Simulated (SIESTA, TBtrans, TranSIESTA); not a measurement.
# Transport through two Pt(111) faces with their outer planes 3.7 Å apart

Wanted: T(E) and the current-voltage curve of two Pt(111) faces with their outer planes 3.7 Å apart. The current runs along the third cell vector; the first and last atoms are layers of the leads.

Main program and level: SIESTA 5.4.2, TranSIESTA 5.4.2 and TBtrans 5.4.2; PBE, numerical atomic orbitals (SZP), PseudoDojo norm-conserving files converted to PSML; Green functions with half-infinite leads, in the first sound run; inputs show where later runs differ.

## Step 1: The structure

The cell holds 12 atoms: 12 Pt. Its edges and angles: a = 2.807 Å, b = 2.807 Å, c = 28.913 Å, α = 90.0°, β = 90.0°, γ = 60.0°. Regions: left electrode layer, 3 atoms (3 Pt); scattering region, 6 atoms (6 Pt); right electrode layer, 3 atoms (3 Pt). The structure's axis is c.

Coordinates:

```cif
data_structure
_symmetry_space_group_name_H-M 'P 1'
_symmetry_Int_Tables_number 1
_cell_length_a 2.8072
_cell_length_b 2.8072
_cell_length_c 28.9129
_cell_angle_alpha 90.000
_cell_angle_beta 90.000
_cell_angle_gamma 60.000
_cell_volume 197.32
loop_
_atom_site_label
_atom_site_type_symbol
_atom_site_fract_x
_atom_site_fract_y
_atom_site_fract_z
_atom_site_occupancy
Pt1 Pt 0.00000 0.00000 0.03964 1
Pt2 Pt 0.33333 0.33333 0.11891 1
Pt3 Pt 0.66667 0.66667 0.19819 1
Pt4 Pt 0.00000 0.00000 0.27746 1
Pt5 Pt 0.33333 0.33333 0.35674 1
Pt6 Pt 0.66667 0.66667 0.43601 1
Pt7 Pt 0.00000 0.00000 0.56399 1
Pt8 Pt 0.33333 0.33333 0.64326 1
Pt9 Pt 0.66667 0.66667 0.72254 1
Pt10 Pt 0.00000 0.00000 0.80181 1
Pt11 Pt 0.33333 0.33333 0.88109 1
Pt12 Pt 0.66667 0.66667 0.96036 1
```

## Step 2: The electrode

First the electrode alone: a periodic run of one principal layer, saved for the self-energies. Its Fermi level is the reference for all that follows.

The input, ELEC.fdf:

```
SystemLabel ELEC
NumberOfAtoms 3
NumberOfSpecies 1
%block ChemicalSpeciesLabel
  1 78 Pt
%endblock ChemicalSpeciesLabel
LatticeConstant 1.0 Ang
%block LatticeVectors
  2.807214 0.000000 0.000000
  1.403607 2.431119 0.000000
  0.000000 0.000000 6.876242
%endblock LatticeVectors
AtomicCoordinatesFormat Ang
%block AtomicCoordinatesAndAtomicSpecies
  0.000000 0.000000 1.146040 1
  1.403607 0.810373 3.438121 1
  2.807214 1.620746 5.730201 1
%endblock AtomicCoordinatesAndAtomicSpecies
XC.Functional GGA
XC.Authors PBE
PAO.BasisSize SZP
PAO.EnergyShift 0.01 Ry
PAO.SplitNorm 0.15
Mesh.Cutoff 300 Ry
ElectronicTemperature 300 K
Spin non-polarized
MaxSCFIterations 200
SCF.MustConverge true
SCF.DM.Tolerance 0.0001
SCF.H.Tolerance 0.001 eV
SCF.Mixer.Method Pulay
SCF.Mixer.Weight 0.05
SCF.Mixer.History 10
WriteMullikenPop 1
%block kgrid.MonkhorstPack
  10 0 0 0.0
  0 10 0 0.0
  0 0 14 0.0
%endblock kgrid.MonkhorstPack
Diag.ParallelOverK true
TS.HS.Save true
TS.DE.Save true
```

Launch:

```
> OMP_NUM_THREADS=1 mpirun -n 4 siesta ELEC.fdf > main.lead.out
```

What it wrote:

```text
[set-up: chosen lines alone; mixer, timer, moment and ruler lines and repeats of a warning are left out throughout]
                           *  WELCOME TO SIESTA  *
reinit: Reading from file ELEC.fdf
reinit: System Label: ELEC
Semicore shell(s) with  8 electrons included in the valence for Pt
%block PAO.Basis                 # Define Basis set
# WARNING: This information might be incomplete!
Pt                    5                    # Species label, number of l-shells
 n=5   0   1                         # n, l, Nzeta
   2.496
   1.000
 n=6   0   1                         # n, l, Nzeta
   6.393
   1.000
 n=5   1   1                         # n, l, Nzeta
   2.949
   1.000
 n=6   1   1                         # n, l, Nzeta
   6.393
   1.000
 n=5   2   1                         # n, l, Nzeta
   4.859
   1.000
%endblock PAO.Basis
siesta: System type = bulk
initatomlists: Number of atoms, orbitals, and projectors:      3    39    96
redata: Spin configuration                          = none
redata: Mesh Cutoff                                 =   300.0000 Ry
redata: Max. number of SCF Iter                     =      200
Total number of electrons:    54.000000
siesta: k-grid: Number of k-points = 760
Attempting to read DM from file... Failed...
InitMesh: MESH = 30 x 30 x 72 = 64800
InitMesh: Mesh cutoff (required, used) =   300.000   303.015 Ry
[...]
iscf     Eharris(eV)        E_KS(eV)     FreeEng(eV)     dDmax    Ef(eV) dHmax(eV)
   scf:    1   -10649.512609   -10653.732467   -10653.743626  0.682287  0.472150  7.752302
   scf:    2   -10654.677720   -10654.208770   -10654.219962  0.016413  0.261509  7.142859
   scf:    3   -10658.479419   -10656.929333   -10656.941685  0.148883 -2.197021  0.210497
   scf:    4   -10656.916820   -10656.928108   -10656.940147  0.013202 -1.997796  0.417537
   scf:    5   -10656.939687   -10656.935091   -10656.947291  0.008039 -2.130666  0.042750
   scf:    6   -10656.933744   -10656.934490   -10656.946646  0.001636 -2.102834  0.122821
   scf:    7   -10656.935543   -10656.935121   -10656.947366  0.002604 -2.138631  0.019859
   scf:    8   -10656.935124   -10656.935123   -10656.947370  0.000060 -2.139186  0.018222
mix: Pulay -- inversion failed, > SVD [rank/size] 4 / 7
   scf:    9   -10656.935126   -10656.935124   -10656.947372  0.000027 -2.139565  0.017133
   scf:   10   -10656.935126   -10656.935125   -10656.947374  0.000018 -2.139863  0.016299
   scf:   11   -10656.935127   -10656.935126   -10656.947375  0.000017 -2.140151  0.015496
   scf:   12   -10656.935126   -10656.935126   -10656.947377  0.000053 -2.140671  0.014107
   scf:   13   -10656.935123   -10656.935127   -10656.947388  0.000299 -2.145579  0.000360
   scf:   14   -10656.935129   -10656.935128   -10656.947388  0.000027 -2.145640  0.000162
SCF Convergence by DM+H criterion
max |DM_out - DM_in|         :     0.0000270082
max |H_out - H_in|      (eV) :     0.0001619441
SCF cycle converged after 14 iterations
[...]
siesta: E_KS(eV) =           -10656.9351
[...]
Max    0.000009    constrained
[...]
siesta: Final energy (eV):
siesta:  Band Struct. =   -1758.466114
siesta:       Kinetic =    3030.211603
siesta:       Hartree =    1588.606402
siesta:         Edftu =       0.000000
siesta:       Eso     =       0.000000
siesta:    Ext. field =       0.000000
siesta:         Exch. =   -1819.434595
siesta:         Corr. =    -117.726919
siesta:     Bulk bias =       0.000000
siesta:   Exch.-corr. =   -1937.161514
siesta:  Ion-electron =   -6577.824575
siesta:       Ion-ion =   -6760.767043
siesta:       Ekinion =       0.000000
siesta: D3 dispersion =       0.000000
siesta:         Total =  -10656.935128
siesta:         Fermi =      -2.145640
[...]
WARNING: BASIS_ENTHALPY and BASIS_HARRIS_ENTHALPY files are deprecated. They will be removed in future releases.
[...]
Mulliken Atomic Populations:
Atom #   charge [q] valence [e]  Species
     1     0.000000   18.000000  Pt
     2    -0.000000   18.000000  Pt
     3     0.000000   18.000000  Pt
--------------------
 Total     0.000000
[...]
Job completed
Job completed
```

It took 8.1 s on 4 MPI ranks of Arm Neoverse V1, shared host; peak memory 0.64 GiB.

This step gave:

- free energy: -10656.9474 eV
- Fermi energy: -2.146 eV
- orbitals: 39
- largest coupling past the next principal layer: 0 eV

SIESTA lists orbital radii in bohr. The longest on the lead's atoms, 6.39 bohr, is 3.38 Å, so two such orbitals overlap up to 6.77 Å; the nearest atoms of layers two apart are 9.31 Å apart. The projectors of the pseudopotentials let the Hamiltonian reach a little farther than the overlap.

A principal layer may touch only the next one. The stored Hamiltonian has no element past the next layer.

## Step 3: The junction at zero bias

This step: PBE, numerical atomic orbitals (SZP), PseudoDojo norm-conserving files converted to PSML; open system by non-equilibrium Green functions (TranSIESTA 5.4.2).

Now the junction itself. A periodic cycle gives a start, then the density is found from Green functions with open boundaries, summed on a complex contour that starts below the deepest valence shell.

The input, DEV.fdf:

```
SystemLabel DEV
NumberOfAtoms 12
NumberOfSpecies 1
%block ChemicalSpeciesLabel
  1 78 Pt
%endblock ChemicalSpeciesLabel
LatticeConstant 1.0 Ang
%block LatticeVectors
  2.807214 0.000000 0.000000
  1.403607 2.431119 0.000000
  0.000000 0.000000 28.912886
%endblock LatticeVectors
AtomicCoordinatesFormat Ang
%block AtomicCoordinatesAndAtomicSpecies
  0.000000 0.000000 1.146040 1
  1.403607 0.810373 3.438121 1
  2.807214 1.620746 5.730201 1
  0.000000 0.000000 8.022282 1
  1.403607 0.810373 10.314363 1
  2.807214 1.620746 12.606443 1
  0.000000 0.000000 16.306443 1
  1.403607 0.810373 18.598524 1
  2.807214 1.620746 20.890604 1
  0.000000 0.000000 23.182685 1
  1.403607 0.810373 25.474765 1
  2.807214 1.620746 27.766846 1
%endblock AtomicCoordinatesAndAtomicSpecies
XC.Functional GGA
XC.Authors PBE
PAO.BasisSize SZP
PAO.EnergyShift 0.01 Ry
PAO.SplitNorm 0.15
Mesh.Cutoff 300 Ry
ElectronicTemperature 300 K
Spin non-polarized
MaxSCFIterations 200
SCF.MustConverge true
SCF.DM.Tolerance 0.002
SCF.H.Tolerance 0.03 eV
TS.SCF.DM.Tolerance 0.0001
TS.SCF.H.Tolerance 2.205e-04 Ry
SCF.Mixer.Method Pulay
SCF.Mixer.Weight 0.05
SCF.Mixer.History 10
WriteMullikenPop 1
%block kgrid.MonkhorstPack
  10 0 0 0.0
  0 10 0 0.0
  0 0 2 0.0
%endblock kgrid.MonkhorstPack
%block TS.Elecs
  Left
  Right
%endblock TS.Elecs
%block TS.Elec.Left
  HS ELEC.TSHS
  DM-init bulk
  chemical-potential Left
  semi-inf-direction -A3
  electrode-position 1
  bulk true
  Eta 0.0001 eV
  Out-of-core true
  tbt.Out-of-core false
%endblock TS.Elec.Left
%block TS.Elec.Right
  HS ELEC.TSHS
  DM-init bulk
  chemical-potential Right
  semi-inf-direction +A3
  electrode-position end -1
  bulk true
  Eta 0.0001 eV
  Out-of-core true
  tbt.Out-of-core false
%endblock TS.Elec.Right
%block TS.ChemPots
  Left
  Right
%endblock TS.ChemPots
%block TS.ChemPot.Left
  mu V/2
  contour.eq
    begin
      C-Left
      T-Left
    end
%endblock TS.ChemPot.Left
%block TS.Contour.C-Left
  part circle
  from -120.0 eV + V/2 to -10 kT + V/2
  points 40
  method g-legendre
%endblock TS.Contour.C-Left
%block TS.Contour.T-Left
  part tail
  from prev to inf
  points 10
  method g-fermi
%endblock TS.Contour.T-Left
%block TS.ChemPot.Right
  mu -V/2
  contour.eq
    begin
      C-Right
      T-Right
    end
%endblock TS.ChemPot.Right
%block TS.Contour.C-Right
  part circle
  from -120.0 eV - V/2 to -10 kT - V/2
  points 40
  method g-legendre
%endblock TS.Contour.C-Right
%block TS.Contour.T-Right
  part tail
  from prev to inf
  points 10
  method g-fermi
%endblock TS.Contour.T-Right
TS.Elecs.Neglect.Principal true
TS.Contours.Eq.Pole 2.5 eV
%block TS.Contours.nEq
  neq
%endblock TS.Contours.nEq
%block TS.Contour.nEq.neq
  part line
  from -|V|/2 - 5 kT to |V|/2 + 5 kT
  delta 0.02 eV
  method mid-rule
%endblock TS.Contour.nEq.neq
Diag.ParallelOverK true
SaveElectrostaticPotential true
DM.UseSaveDM true
SolutionMethod transiesta
TS.Voltage 0 eV
TS.SCF.dQ.Converge false
TS.Contours.nEq.Eta 0.005 eV
```

Launch:

```
> OMP_NUM_THREADS=1 mpirun -n 4 siesta DEV.fdf > main.scf0.out
```

What it wrote:

```text
[set-up: chosen lines alone; mixer, timer, moment and ruler lines and repeats of a warning are left out throughout]
                           *  WELCOME TO SIESTA  *
reinit: Reading from file DEV.fdf
reinit: System Label: DEV
Semicore shell(s) with  8 electrons included in the valence for Pt
# WARNING: This information might be incomplete!
siesta: System type = bulk
initatomlists: Number of atoms, orbitals, and projectors:     12   156   384
redata: Spin configuration                          = none
redata: Mesh Cutoff                                 =   300.0000 Ry
redata: Max. number of SCF Iter                     =      200
Total number of electrons:   216.000000
siesta: k-grid: Number of k-points = 116
Electrode: Left has very few k-points in the semi-infinite direction, at least 20 is recommended.
ts: Voltage                                         =    0.0000 Volts
ts: Electronic temperature                          =  300.000000 K
ts: Solution method                                 =    BTD
ts:           >> Electrodes <<
ts: >> Left
ts:   Semi-infinite direction for electrode         = negative wrt. E3
ts:   Chemical shift                                =    0.000000 eV
ts:   Electronic temperature                        =  300.000000 K
ts:   Bulk H, S in electrode region                 =    T
ts: >> Right
ts:   Semi-infinite direction for electrode         = positive wrt. E3
ts:   Chemical shift                                =    0.000000 eV
ts:   Electronic temperature                        =  300.000000 K
ts:   Bulk H, S in electrode region                 =    T
ts:            >> Residual contour <<
ts:    Number of poles                              =   16
ts:          >> Equilibrium contour <<
 Left principal cell is perfect!
 Right principal cell is perfect!
Attempting to read DM, EDM from TSDE file... Failed...
Attempting to read DM from file... Failed...
transiesta: Initialization run using siesta
InitMesh: MESH = 30 x 30 x 320 = 288000
InitMesh: Mesh cutoff (required, used) =   300.000   338.547 Ry
[...]
iscf     Eharris(eV)        E_KS(eV)     FreeEng(eV)     dDmax    Ef(eV) dHmax(eV)
   scf:    1   -42376.672366   -42540.044067   -42540.093712  0.683065  0.393660127.177576
   scf:    2   -28853.687009   -38373.147528   -38373.159493  1.054517  3.841446**********
   scf:    3   -43960.116727   -42325.782214   -42325.827161  0.741592  0.349908290.415284
   scf:    4   -40185.426408   -42046.135005   -42046.158202  0.432630 -1.012525374.779579
   scf:    5   -42574.635784   -42613.074622   -42613.117766  0.320408  0.037042 23.886675
   scf:    6   -34309.646651   -39871.023298   -39871.039319  0.609711 -3.865823862.826923
   scf:    7   -37318.255614   -38650.531475   -38650.551010  0.175801 -4.372848**********
   scf:    8   -42925.399815   -41070.922615   -41070.943111  0.382622 -3.711796648.391512
   scf:    9   -42226.229656   -41692.036782   -41692.056567  0.173795 -3.584498501.476151
   scf:   10   -42064.347716   -41884.066133   -41884.090261  0.053980 -3.521369448.536043
   scf:   11   -42567.249717   -42616.497887   -42616.546931  0.327149 -3.201044 18.909677
   scf:   12   -41636.035022   -42281.937885   -42281.970430  0.234706 -2.794506285.263664
   scf:   13   -40873.034859   -42266.554459   -42266.598704  0.420631 -3.365312308.998407
   scf:   14   -41429.152292   -41885.710768   -41885.733524  0.125852 -3.647562448.361169
   scf:   15   -42094.075807   -41992.988692   -41993.016794  0.048679 -3.828273414.472788
   scf:   16   -42775.724055   -42461.674985   -42461.725867  0.151650 -3.556700207.171362
   scf:   17   -42669.572822   -42620.122368   -42620.172383  0.138119 -3.327984 38.509403
   scf:   18   -42279.970216   -42492.545900   -42492.594913  0.113708 -3.500505185.183931
   scf:   19   -42585.335677   -42543.715865   -42543.759999  0.067690 -3.550168146.916022
   scf:   20   -41430.232657   -42322.477883   -42322.522333  0.288976 -2.975398290.797846
   scf:   21   -42582.221123   -42624.340036   -42624.391322  0.229100 -3.279365 20.396441
   scf:   22   -42368.950520   -42532.804163   -42532.851605  0.116166 -3.379700154.568386
   scf:   23   -42643.114400   -42597.807779   -42597.855875  0.075837 -3.372450 82.991583
   scf:   24   -42597.944558   -42597.886441   -42597.934572  0.009008 -3.378928 82.959762
[... further lines left out ...]
ts-q:   107.414    53.440     0.561    53.440     0.562 -0.230E-01
[...]
iscf     Eharris(eV)        E_KS(eV)     FreeEng(eV)     dDmax    Ef(eV) dHmax(eV)
ts-scf:    1   -49969.538933   -49969.482653   -49969.482653  0.005585 -3.434565  1.054434
ts-q:   107.832    53.440     0.564    53.440     0.561  0.397E+00
ts-scf:    2   -49964.775244   -49969.401131   -49969.401131  0.028455 -3.434565 18.919633
ts-q:   107.413    53.440     0.563    53.440     0.562 -0.230E-01
ts-scf:    3   -49967.297154   -49969.498076   -49969.498076  0.025949 -3.434565  3.036948
ts-q:   107.442    53.440     0.562    53.440     0.562  0.620E-02
ts-scf:    4   -49969.649093   -49969.587315   -49969.587315  0.004431 -3.434565  1.297396
ts-q:   107.443    53.440     0.561    53.440     0.561  0.520E-02
ts-scf:    5   -49969.520728   -49969.562018   -49969.562018  0.003528 -3.434565  0.206099
ts-q:   107.441    53.440     0.561    53.440     0.561  0.326E-02
ts-scf:    6   -49969.536999   -49969.550648   -49969.550648  0.000584 -3.434565  0.098543
ts-q:   107.440    53.440     0.561    53.440     0.561  0.147E-02
ts-scf:    7   -49969.521937   -49969.537279   -49969.537279  0.000271 -3.434565  0.032352
ts-q:   107.440    53.440     0.561    53.440     0.561  0.573E-03
ts-scf:    8   -49969.519035   -49969.528643   -49969.528643  0.000218 -3.434565  0.015913
ts-q:   107.439    53.440     0.561    53.440     0.561 -0.361E-03
ts-scf:    9   -49969.575627   -49969.552660   -49969.552660  0.001006 -3.434565  0.036226
ts-q:   107.440    53.440     0.561    53.440     0.561  0.674E-03
ts-scf:   10   -49969.564689   -49969.558126   -49969.558126  0.000140 -3.434565  0.030840
ts-q:   107.438    53.440     0.561    53.440     0.561 -0.705E-03
ts-scf:   11   -49969.551343   -49969.555512   -49969.555512  0.000191 -3.434565  0.050255
ts-q:   107.439    53.440     0.561    53.440     0.561  0.169E-03
ts-scf:   12   -49969.561595   -49969.558083   -49969.558083  0.000091 -3.434565  0.002900
SCF Convergence by DM+H criterion
max |DM_out - DM_in|         :     0.0000912931
max |H_out - H_in|      (eV) :     0.0028998409
     Q(TS) - Q(dev)          :     0.0001687968
SCF cycle converged after 12 iterations
[...]
siesta: E_KS(eV) =           -42626.2982
[...]
Max    0.361586    constrained
[...]
Max    0.361586    constrained
[...]
transiesta: Charge distribution, target =    216.00000
Total charge                  [Q]  :    216.00017
Device                        [D]  :    107.43915
Left                          [E1] :    53.43988
Left                 / device [C1] :     0.56057
Right                         [E2] :    53.43988
Right                / device [C2] :     0.56057
Other                         [O]  :      0.56012
Excess charge                [dQ]  :  1.68797E-04
[...]
siesta: Final energy (eV):
siesta:  Band Struct. =   -7294.242797
siesta:       Kinetic =   12120.526728
siesta:       Hartree =    9860.330406
siesta:         Edftu =       0.000000
siesta:       Eso     =       0.000000
siesta:    Ext. field =       0.000000
siesta:         Exch. =   -7276.484986
siesta:         Corr. =    -469.930322
siesta:     Bulk bias =       0.000000
siesta:   Exch.-corr. =   -7746.415309
siesta:  Ion-electron =  -33586.374627
siesta:       Ion-ion =  -23274.365383
siesta:       Ekinion =       0.000000
siesta: D3 dispersion =       0.000000
siesta:         Total =  -42626.298185
ts:         E-dN  =       0.000000
ts:     Band Stru =   -3637.935983
ts:       Kinetic =    6066.183079
ts:      Ion-elec =  -34875.290877
ts:         Total =  -49969.558083
siesta:         Fermi =      -3.434565
siesta: Atomic forces (eV/Ang):
siesta:      1   -0.000000   -0.000000   -0.003074
siesta:      2    0.000000    0.000000   -0.012484
siesta:      3   -0.000003   -0.000002    0.142245
siesta:      4   -0.000000   -0.000000   -0.022836
siesta:      5   -0.000003   -0.000002   -0.184047
siesta:      6    0.000002    0.000001    0.361527
siesta:      7   -0.000002   -0.000001   -0.361586
siesta:      8    0.000003    0.000002    0.184013
siesta:      9    0.000000    0.000000    0.022776
siesta:     10    0.000003    0.000002   -0.142136
siesta:     11   -0.000000    0.000000    0.012470
siesta:     12    0.000000    0.000000    0.003131
siesta: ----------------------------------------
siesta:    Tot   -0.000000   -0.000000   -0.000000
[...]
WARNING: BASIS_ENTHALPY and BASIS_HARRIS_ENTHALPY files are deprecated. They will be removed in future releases.
[...]
Mulliken Atomic Populations:
Atom #   charge [q] valence [e]  Species
     1     0.000000   18.000000  Pt
     2     0.000047   17.999953  Pt
     3    -0.000271   18.000271  Pt
     4    -0.005328   18.005328  Pt
     5    -0.030420   18.030420  Pt
     6     0.035863   17.964137  Pt
     7     0.035876   17.964124  Pt
     8    -0.030398   18.030398  Pt
     9    -0.005317   18.005317  Pt
    10    -0.000268   18.000268  Pt
    11     0.000047   17.999953  Pt
    12     0.000000   18.000000  Pt
--------------------
 Total    -0.000169
[...]
Job completed
Job completed
```

Run time: 61 s. Hardware: 4 MPI ranks; peak memory 0.77 GiB.

Numbers from this step:

```
orbitals                         : 156
excess charge of the open region : 1.69e-4 e
```

The open region is not held to a fixed charge; it ends 1.7e-4 electron over neutrality, which is small.

(Continued in part 2 of 5.)

[Logs are printed without paths, hosts, clocks, repeated set-up lines and the standing remarks that a program may print on its own settings, such as how far it seeks lower states.]

[Hosts, paths, dates, database ids (printed as entryN), source tags and the programs' standing remarks are cut or masked in the printed files.]

[The hand estimate by Mott's formula is printed only where it lies within 25 % of the full integral.]
